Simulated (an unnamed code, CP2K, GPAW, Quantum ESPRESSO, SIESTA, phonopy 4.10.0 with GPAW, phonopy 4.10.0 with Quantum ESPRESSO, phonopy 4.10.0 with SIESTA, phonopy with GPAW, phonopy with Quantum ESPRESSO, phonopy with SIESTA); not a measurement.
## KBeI3 (Pm-3m): frozen phonons in the unit cell

Aim: the zone-centre modes of KBeI3 (Pm-3m) from the forces on displaced atoms, in more than one program.

Method: DFT LDA, scalar-relativistic, plane waves, JTH PAW pseudopotentials (first level), in Quantum ESPRESSO 7.5.

Report form: the programs' logs are mostly left out.

The structure was built from a prototype and need not be the compound's stable phase.

## Step 1: Set-up

Symmetry: Pm-3m, No. 221, cubic system. The conventional cell has a = 5.194 Å, b = 5.194 Å, c = 5.194 Å, α = 90.00°, β = 90.00°, γ = 90.00°. K has 12 I at 3.67 Å nearest. Be has 6 I at 2.60 Å nearest. Nearest to I lie 2 Be at 2.60 Å and 4 K at 3.67 Å. Farther neighbours and most contacts between anions are not listed.

## Step 2: A probe with smearing

A cheap run with smearing and empty bands tells whether the crystal has a gap, which sets the smearing width and the k meshes later on.

This step: DFT LDA, scalar-relativistic, plane waves, PAW; PAW set soft_1 (unnamed code).

Input file input.yaml:

```yaml
crystal:
  lattice:
    - [5.194, 0.0, 0.0]
    - [0.0, 5.194, 0.0]
    - [0.0, 0.0, 5.194]
  atoms:
    - { symbol: K, position: [0.0, 0.0, 0.0] }
    - { symbol: Be, position: [0.5, 0.5, 0.5] }
    - { symbol: I, position: [0.5, 0.5, 0.0] }
    - { symbol: I, position: [0.5, 0.0, 0.5] }
    - { symbol: I, position: [0.0, 0.5, 0.5] }
kpoints:
  mp_grid: { grid: [4, 4, 4] }
hamiltonian:
  xc: lda
  pseudopotentials: { kind: paw, paw: { folder: soft_1 }, xc_functional: pbe }
scf:
  occupations: { method: gaussian, width: 0.1 }
output:
  forces: true
  stress: true
  eigenvalues: true
```

The run is started by

```bash
> dft run input.yaml --threads 4 --pin off --max-ram 9216MiB --backend cpu --events-out ev --progress --plain --runs-dir out
```

Wall time 4 s (4 threads of Arm Neoverse V1, shared host); peak memory 0.46 GiB.

Worked out from the results:

| Quantity | Value |
| --- | --- |
| pressure | 2.972 GPa |
| volume per atom | 28.02 Å³ |
| gap on the k-mesh | 0 eV |

No gap opens on this mesh, so smearing is kept; the start stands at 3.0 GPa.

## Step 3: The level's own cell, Quantum ESPRESSO LDA

A level has its own equilibrium cell, which is sought here; levels that aren't relaxed below take the first one's cell. Plane waves with JTH PAW potentials: the basis doesn't move with the atoms and converges with the cutoff.

This step: DFT LDA, scalar-relativistic, plane waves, JTH PAW pseudopotentials (Quantum ESPRESSO 7.5).

Input file relax.py:

```python
import os
import numpy as np
from ase.io import read, write
from ase.calculators.espresso import Espresso, EspressoProfile
from ase.constraints import FixSymmetry
from ase.optimize import BFGS
from ase.filters import FrechetCellFilter

def calculator(label):
    return Espresso(profile=EspressoProfile(command='mpirun -n 4 pw.x -nk 4', pseudo_dir=os.path.abspath('pseudo')), directory=label,
                    pseudopotentials={'K': 'K.upf', 'Be': 'Be.upf', 'I': 'I.upf'}, kpts=(8, 8, 8),
                    input_data=dict(ecutwfc=68.0, ecutrho=340.0, occupations='smearing', smearing='fd', degauss=0.00735, conv_thr=1e-10,
                                    mixing_beta=0.7, electron_maxstep=200, tprnfor=True, tstress=True, disk_io='none'))

atoms = read('POSCAR')
atoms.set_constraint(FixSymmetry(atoms, symprec=1e-3))
atoms.calc = calculator('relax')
opt = BFGS(FrechetCellFilter(atoms), trajectory='relax.traj')
if not opt.run(fmax=0.002, steps=80):
    raise RuntimeError('relaxation not converged')
print('cell', atoms.cell.cellpar().round(4), 'volume per atom', round(atoms.get_volume() / len(atoms), 4))
```

Input file POSCAR:

```
K  Be I 
 1.0000000000000000
     5.1940000000000000    0.0000000000000000    0.0000000000000000
     0.0000000000000000    5.1940000000000000    0.0000000000000000
     0.0000000000000000    0.0000000000000000    5.1940000000000000
 K   Be  I  
   1   1   3
Direct
  0.0000000000000000  0.0000000000000000  0.0000000000000000
  0.5000000000000000  0.5000000000000000  0.5000000000000000
  0.5000000000000000  0.5000000000000000  0.0000000000000000
  0.5000000000000000  0.0000000000000000  0.5000000000000000
  0.0000000000000000  0.5000000000000000  0.5000000000000000
```

The run is started by

```bash
> python relax.py
```

Step by step:

| step | energy less that of the first step (eV) | volume (Å³) |
| --- | --- | --- |
| 1 | 0.0000 | 140.12 |
| 2 | -0.0118 | 140.76 |
| 3 | -0.1045 | 150.93 |
| 4 | -0.1053 | 151.89 |
| 5 | -0.1053 | 151.99 |

| conventional cell, symmetrised | before | after | change |
| --- | --- | --- | --- |
| a (Å) | 5.194 | 5.337 | +2.7 % |
| b (Å) | 5.194 | 5.337 | +2.7 % |
| c (Å) | 5.194 | 5.337 | +2.7 % |
| volume (Å³/atom) | 28.02 | 30.40 | +8.5 % |

The relaxed structure:

```cif
data_structure
_symmetry_space_group_name_H-M 'P 1'
_symmetry_Int_Tables_number 1
_cell_length_a 5.3367
_cell_length_b 5.3367
_cell_length_c 5.3367
_cell_angle_alpha 90.000
_cell_angle_beta 90.000
_cell_angle_gamma 90.000
_cell_volume 151.99
loop_
_atom_site_label
_atom_site_type_symbol
_atom_site_fract_x
_atom_site_fract_y
_atom_site_fract_z
_atom_site_occupancy
K1 K 0.00000 0.00000 0.00000 1
Be2 Be 0.50000 0.50000 0.50000 1
I3 I 0.50000 0.50000 0.00000 1
I4 I 0.50000 0.00000 0.50000 1
I5 I 0.00000 0.50000 0.50000 1
```

Numbers from this step:

```
volume per atom : 30.40 Å³
```

The cutoff is raised for this step, since the stress converges more slowly than the forces and a low one would shrink the cell.

## Step 4: Displaced cells, Quantum ESPRESSO LDA (own cell)

At the zone centre all cells move alike, so single atoms of the unit cell are moved, by 0.02 Å along the few directions that symmetry leaves unlike.

Input file forces.py:

```python
import os
import numpy as np
from ase.io import read, write
from ase.calculators.espresso import Espresso, EspressoProfile
from glob import glob

def calculator(label):
    return Espresso(profile=EspressoProfile(command='mpirun -n 4 pw.x -nk 4', pseudo_dir=os.path.abspath('pseudo')), directory=label,
                    pseudopotentials={'K': 'K.upf', 'Be': 'Be.upf', 'I': 'I.upf'}, kpts=(8, 8, 8),
                    input_data=dict(ecutwfc=50.0, ecutrho=250.0, occupations='smearing', smearing='fd', degauss=0.00735, conv_thr=1e-10,
                                    mixing_beta=0.7, electron_maxstep=200, tprnfor=True, tstress=False, disk_io='none'))

forces = []
for name in sorted(glob('POSCAR-*')):
    atoms = read(name, format='vasp')
    atoms.calc = calculator(name.replace('POSCAR', 'disp'))
    forces.append(atoms.get_forces())
    print(name, 'energy', round(atoms.get_potential_energy(), 6), 'eV  largest force', round(float(abs(forces[-1]).max()), 5), 'eV/A', flush=True)
np.save('forces.npy', np.array(forces))
```

Input file POSCAR:

```
K  Be I 
 1.0000000000000000
     5.3366519999999982    0.0000000000000000    0.0000000000000000
     0.0000000000000000    5.3366519999999982    0.0000000000000000
     0.0000000000000000    0.0000000000000000    5.3366519999999982
 K   Be  I  
   1   1   3
Direct
  0.0000000000000000  0.0000000000000000  0.0000000000000000
  0.5000000000000000  0.5000000000000000  0.5000000000000000
  0.5000000000000000  0.5000000000000000  0.0000000000000000
  0.5000000000000000  0.0000000000000000  0.5000000000000000
  0.0000000000000000  0.5000000000000000  0.5000000000000000
```

Input file displace.py:

```python
import phonopy
from phonopy.interface.calculator import read_crystal_structure, write_supercells_with_displacements

cell, info = read_crystal_structure('POSCAR', interface_mode='vasp')
ph = phonopy.Phonopy(cell, supercell_matrix=[1, 1, 1], primitive_matrix='P')
ph.generate_displacements(distance=0.02)
write_supercells_with_displacements('vasp', ph.supercell, ph.supercells_with_displacements)
ph.save('phonopy_disp.yaml')
print(len(ph.supercells_with_displacements), 'displaced supercells of', len(ph.supercell), 'atoms')
```

The run is started by

```bash
> python displace.py
> python forces.py
```

The largest force components lie between 0.0075 and 0.043 eV/Å. The forces are taken at 50 Ry, well under the cutoff of the relaxation, so they carry a larger basis error.

## Step 5: From forces to phonons, Quantum ESPRESSO LDA (own cell)

Forces over shifts give the constants, symmetry fills in the rest, and the drift of the forces is removed so that the acoustic modes vanish at Γ.

Input file phonons.py:

```python
import numpy as np
import phonopy

ph = phonopy.load('phonopy_disp.yaml', produce_fc=False, is_nac=False)
f = np.load('forces.npy')
ph.forces = f - f.mean(axis=1, keepdims=True)
ph.produce_force_constants()
ph.symmetrize_force_constants()
ph.run_qpoints([[0, 0, 0]])
print('THz', np.round(ph.qpoints.frequencies[0], 3))
ph.set_irreps([0, 0, 0], degeneracy_tolerance=0.05)
ph.show_irreps()
```

The run is started by

```bash
> python phonons.py
```

Worked out from the results:

| Property | Result |
| --- | --- |
| highest optical zone-centre mode (no LO-TO term) | 87.04 cm⁻¹ |
| lowest optical zone-centre mode | -257.8 cm⁻¹ |

No LO-TO term; unit eigenvectors of the mass-weighted matrix. The modes at Γ (shares of kinetic energy by element, %) (negative means imaginary):

| mode | frequency (cm⁻¹) | symmetry | K % | Be % | I % |
| --- | --- | --- | --- | --- | --- |
| 1 | -257.8 | T1u | 0 | 97 | 3 |
| 2 | -257.8 | T1u | 0 | 97 | 3 |
| 3 | -257.8 | T1u | 0 | 97 | 3 |
| 4 | 0.0 | T1u | 9 | 2 | 89 |
| 5 | 0.0 | T1u | 9 | 2 | 89 |
| 6 | 0.0 | T1u | 9 | 2 | 89 |
| 7 | 35.5 | T2u | 0 | 0 | 100 |
| 8 | 35.5 | T2u | 0 | 0 | 100 |
| 9 | 35.5 | T2u | 0 | 0 | 100 |
| 10 | 53.0 | T1u | 90 | 0 | 10 |
| 11 | 53.0 | T1u | 90 | 0 | 10 |
| 12 | 53.0 | T1u | 90 | 0 | 10 |
| 13 | 87.0 | T1u | 1 | 0 | 98 |
| 14 | 87.0 | T1u | 1 | 0 | 98 |
| 15 | 87.0 | T1u | 1 | 0 | 98 |

Displacements in mode 1 (-257.8 cm⁻¹), the largest set to 1:
```
K1   0.00  0.00  0.00
Be2  0.00  1.00 -0.58
I3   0.00 -0.02  0.02
I4   0.00 -0.04  0.01
I5   0.00 -0.02  0.01
```

Displacements in mode 13 (87.0 cm⁻¹), the largest set to 1:
```
K1   0.00  0.24  0.24
Be2  0.00  0.31  0.31
I3   0.00 -0.54  1.00
I4   0.00  0.99 -0.55
I5   0.00 -0.54 -0.55
```

The lowest optical mode at Γ is imaginary, 258i cm⁻¹.

## Step 6: The level's own cell, GPAW LDA

A level has its own equilibrium cell, which is sought here; levels that aren't relaxed below take the first one's cell. Plane waves don't move with the atoms and converge with the cutoff; the PAW setups add fixed atomic parts.

This step: DFT LDA, scalar-relativistic, plane waves, GPAW PAW setups (GPAW 26.7.0).

Input file relax.py:

```python
import os
import numpy as np
from ase.io import read, write
from gpaw import GPAW, PW, FermiDirac
from ase.constraints import FixSymmetry
from ase.optimize import BFGS
from ase.filters import FrechetCellFilter

def calculator(label):
    return GPAW(mode=PW(850), xc='LDA', kpts={'size': (8, 8, 8), 'gamma': True}, occupations=FermiDirac(0.1),
                convergence={'forces': 1e-4, 'density': 1e-7}, maxiter=200, txt=label + '.txt')

atoms = read('POSCAR')
atoms.set_constraint(FixSymmetry(atoms, symprec=1e-3))
atoms.calc = calculator('relax')
opt = BFGS(FrechetCellFilter(atoms), trajectory='relax.traj')
if not opt.run(fmax=0.002, steps=80):
    raise RuntimeError('relaxation not converged')
print('cell', atoms.cell.cellpar().round(4), 'volume per atom', round(atoms.get_volume() / len(atoms), 4))
```

POSCAR is that of step 4.

The run is started by

```bash
> mpirun -n 4 gpaw python relax.py
```

Little changed from the start: no atom moved by 0.005 Å and no cell edge by 0.1 %.

Worked out from the results:

```yaml
volume_per_atom: 30.48 Å³
```

Its volume is 0.3 % above that of the first level. The cutoff is raised for this step, since the stress converges more slowly than the forces and a low one would shrink the cell.

## Step 7: Forces on displaced atoms, GPAW LDA (own cell)

Input file forces.py:

```python
import os
import numpy as np
from ase.io import read, write
from gpaw import GPAW, PW, FermiDirac
from glob import glob
from ase.parallel import parprint, world

def calculator(label):
    return GPAW(mode=PW(650), xc='LDA', kpts={'size': (8, 8, 8), 'gamma': True}, occupations=FermiDirac(0.1),
                convergence={'forces': 1e-4, 'density': 1e-7}, maxiter=200, txt=label + '.txt')

forces = []
for name in sorted(glob('POSCAR-*')):
    atoms = read(name, format='vasp')
    atoms.calc = calculator(name.replace('POSCAR', 'disp'))
    forces.append(atoms.get_forces())
    parprint(name, 'energy', round(atoms.get_potential_energy(), 6), 'eV  largest force', round(float(abs(forces[-1]).max()), 5), 'eV/A', flush=True)
if world.rank == 0:
    np.save('forces.npy', np.array(forces))
```

Input file POSCAR:

```
K  Be I 
 1.0000000000000000
     5.3415535999999966    0.0000000000000000    0.0000000000000000
     0.0000000000000000    5.3415535999999966    0.0000000000000000
     0.0000000000000000    0.0000000000000000    5.3415535999999966
 K   Be  I  
   1   1   3
Direct
  0.0000000000000000  0.0000000000000000  0.0000000000000000
  0.5000000000000000  0.5000000000000000  0.5000000000000000
  0.5000000000000000  0.5000000000000000  0.0000000000000000
  0.5000000000000000  0.0000000000000000  0.5000000000000000
  0.0000000000000000  0.5000000000000000  0.5000000000000000
```

displace.py is that of step 4.

The run is started by

```bash
> python displace.py
> mpirun -n 4 gpaw python forces.py
```

Hardware: 4 MPI ranks.

Worked out from the results:

| Item | Value |
| --- | --- |
| net force left over, by displaced cell | 1.00e-5, 0, 1.00e-5 eV/Å |

The largest force components lie between 0.007 and 0.043 eV/Å. The forces are taken at 650 eV, well under the cutoff of the relaxation, so they carry a larger basis error.

## Step 8: Force constants by phonopy, GPAW LDA (own cell)

phonons.py is that of step 5.

The run is started by

```bash
> python phonons.py
```

Numbers from this step:

- highest optical zone-centre mode (no LO-TO term): 87.49 cm⁻¹
- lowest optical zone-centre mode: -257.9 cm⁻¹

No LO-TO term; unit eigenvectors of the mass-weighted matrix. The modes at Γ (shares of kinetic energy by element, %) (negative means imaginary):

| mode | frequency (cm⁻¹) | symmetry | K % | Be % | I % |
| --- | --- | --- | --- | --- | --- |
| 1 | -257.9 | T1u | 0 | 97 | 3 |
| 2 | -257.9 | T1u | 0 | 97 | 3 |
| 3 | -257.9 | T1u | 0 | 97 | 3 |
| 4 | 0.0 | T1u | 9 | 2 | 89 |
| 5 | 0.0 | T1u | 9 | 2 | 89 |
| 6 | 0.0 | T1u | 9 | 2 | 89 |
| 7 | 35.7 | T2u | 0 | 0 | 100 |
| 8 | 35.7 | T2u | 0 | 0 | 100 |
| 9 | 35.7 | T2u | 0 | 0 | 100 |
| 10 | 51.4 | T1u | 90 | 0 | 9 |
| 11 | 51.4 | T1u | 90 | 0 | 9 |
| 12 | 51.4 | T1u | 90 | 0 | 10 |
| 13 | 87.5 | T1u | 1 | 0 | 99 |
| 14 | 87.5 | T1u | 1 | 0 | 99 |
| 15 | 87.5 | T1u | 1 | 0 | 99 |

The highest optical mode goes from 87.0 cm⁻¹ in the first level to 87.5 cm⁻¹, in a cell 0.3 % larger.

## Step 9: The two compared: Quantum ESPRESSO LDA JTH PAW 50 (own cell) and GPAW LDA 650 (own cell)

Modes are matched by rank at each shared wavevector, so modes of unlike symmetry can be paired where their order differs.

Numbers from this step:

| Item | Value |
| --- | --- |
| root-mean-square difference | 0.86 cm⁻¹ |
| largest difference | 1.64 cm⁻¹ |

Mode numbers are those of the first run; the acoustic modes at Γ are left out. Frequencies side by side, by row:

| q (reciprocal lattice) | mode | Quantum ESPRESSO LDA JTH PAW 50 (own cell) (cm⁻¹) | GPAW LDA 650 (own cell) (cm⁻¹) |
| --- | --- | --- | --- |
| 0 0 0 | 1 | -257.8 | -257.9 |
| 0 0 0 | 2 | -257.8 | -257.9 |
| 0 0 0 | 3 | -257.8 | -257.9 |
| 0 0 0 | 7 | 35.55 | 35.71 |
| 0 0 0 | 8 | 35.55 | 35.71 |
| 0 0 0 | 9 | 35.55 | 35.71 |
| 0 0 0 | 10 | 53.03 | 51.39 |
| 0 0 0 | 11 | 53.03 | 51.39 |
| 0 0 0 | 12 | 53.03 | 51.39 |
| 0 0 0 | 13 | 87.04 | 87.49 |
| 0 0 0 | 14 | 87.04 | 87.49 |
| 0 0 0 | 15 | 87.04 | 87.49 |

The largest difference on the solved modes is 1.64 cm⁻¹, 0.64 % of the first level's largest frequency in size.

## Step 10: Displaced cells, SIESTA LDA DZP

Strictly confined atomic orbitals (DZP) keep the basis small; forces then carry an error of the basis and a ripple from the real-space grid.

This step: DFT LDA, numerical atomic orbitals (DZP), PseudoDojo norm-conserving pseudopotentials converted to PSML (SIESTA 5.4.2).

Input file forces.py:

```python
import os
import numpy as np
from ase.io import read, write
from ase.units import Rydberg
from ase.calculators.siesta import Siesta
from ase.calculators.siesta.parameters import Species
from glob import glob

def calculator(label):
    return Siesta(label='siesta', directory=label, command='mpirun -n 4 siesta < PREFIX.fdf > PREFIX.out', xc='PW92', basis_set='DZP',
                  energy_shift=0.002 * Rydberg, mesh_cutoff=800 * Rydberg, spin='non-polarized', pseudo_path=os.path.abspath('pseudo'), symlink_pseudos=True,
                  species=[Species(symbol=e, basis_set='DZP', pseudopotential=e + '.psml') for e in ['K', 'Be', 'I']],
                  fdf_arguments={'kgrid.MonkhorstPack': ['8 0 0 0.0', '0 8 0 0.0', '0 0 8 0.0'], 'SCF.DM.Tolerance': 1e-6, 'MaxSCFIterations': 200, 'SCF.MustConverge': True,
                                 'ElectronicTemperature': '0.1 eV', 'SCF.Mixer.Weight': 0.2, 'SCF.Mixer.History': 8, 'Diag.ParallelOverK': True, 'PAO.Polarization.NonPerturbative': True,
                                 'Grid.CellSampling': ['0.5 0.5 0.0', '0.5 0.0 0.5', '0.0 0.5 0.5']})

forces = []
for name in sorted(glob('POSCAR-*')):
    atoms = read(name, format='vasp')
    atoms.calc = calculator(name.replace('POSCAR', 'disp'))
    forces.append(atoms.get_forces())
    print(name, 'energy', round(atoms.get_potential_energy(), 6), 'eV  largest force', round(float(abs(forces[-1]).max()), 5), 'eV/A', flush=True)
np.save('forces.npy', np.array(forces))
```

Input file POSCAR:

```
K  Be I 
 1.0000000000000000
     5.3366519999999982    0.0000000000000000    0.0000000000000000
     0.0000000000000000    5.3366519999999982    0.0000000000000000
     0.0000000000000000    0.0000000000000000    5.3366519999999982
 K   Be  I  
   1   1   3
Direct
  0.0000000000000000  0.0000000000000000  0.0000000000000000
  0.5000000000000000  0.5000000000000000  0.5000000000000000
  0.5000000000000000  0.5000000000000000  0.0000000000000000
  0.5000000000000000  0.0000000000000000  0.5000000000000000
  0.0000000000000000  0.5000000000000000  0.5000000000000000
```

displace.py is that of step 7.

The run is started by

```bash
> python displace.py
> python forces.py
```

Worked out from the results:

```yaml
net_force_left_over_by_displaced_cell: 0, 2.00e-5, 1.00e-5 eV/Å
```

The largest force components lie between 0.015 and 0.041 eV/Å.

## Step 11: Force constants by phonopy, SIESTA LDA DZP

phonons.py is that of step 8.

The run is started by

```bash
> python phonons.py
```

Numbers from this step:

```yaml
highest_optical_zone_centre_mode_no_lo_to_term: 94.76 cm⁻¹
lowest_optical_zone_centre_mode: -253.9 cm⁻¹
```

No LO-TO term; unit eigenvectors of the mass-weighted matrix. The modes at Γ (shares of kinetic energy by element, %) (negative means imaginary):

| mode | frequency (cm⁻¹) | symmetry | K % | Be % | I % |
| --- | --- | --- | --- | --- | --- |
| 1 | -253.9 | T1u | 0 | 97 | 3 |
| 2 | -253.9 | T1u | 0 | 97 | 3 |
| 3 | -253.9 | T1u | 0 | 97 | 3 |
| 4 | 0.0 | T1u | 9 | 2 | 89 |
| 5 | 0.0 | T1u | 9 | 2 | 89 |
| 6 | 0.0 | T1u | 9 | 2 | 89 |
| 7 | 43.4 | T2u | 0 | 0 | 100 |
| 8 | 43.4 | T2u | 0 | 0 | 100 |
| 9 | 43.4 | T2u | 0 | 0 | 100 |
| 10 | 72.7 | T1u | 82 | 0 | 17 |
| 11 | 72.7 | T1u | 82 | 0 | 17 |
| 12 | 72.7 | T1u | 82 | 0 | 17 |
| 13 | 94.8 | T1u | 9 | 0 | 91 |
| 14 | 94.8 | T1u | 9 | 0 | 91 |
| 15 | 94.8 | T1u | 9 | 0 | 91 |

Displacements in mode 2 (-253.9 cm⁻¹), the largest set to 1:
```
K1   0.00  0.00  0.00
Be2  0.00 -0.21  1.00
I3   0.00  0.00 -0.04
I4   0.00  0.01 -0.01
I5   0.00  0.00 -0.01
```

Displacements in mode 8 (43.4 cm⁻¹), the largest set to 1:
```
K1   0.00  0.00  0.00
Be2  0.00  0.00  0.00
I3   0.00  1.00  0.00
I4   0.00  0.00  0.03
I5   0.00 -1.00 -0.03
```

The highest optical mode goes from 87 cm⁻¹ in the first level to 95 cm⁻¹ in the same cell.

(Part 1 of 2 ends here.)

[Host names and launcher messages were left out of these logs when they were recorded.]

[Logs are printed without paths, hosts, clocks, repeated set-up lines and the standing remarks that a program may print on its own settings, such as how far it seeks lower states.]

[Hosts, paths, dates, database ids (printed as entryN), source tags and the programs' standing remarks are cut or masked in the printed files.]
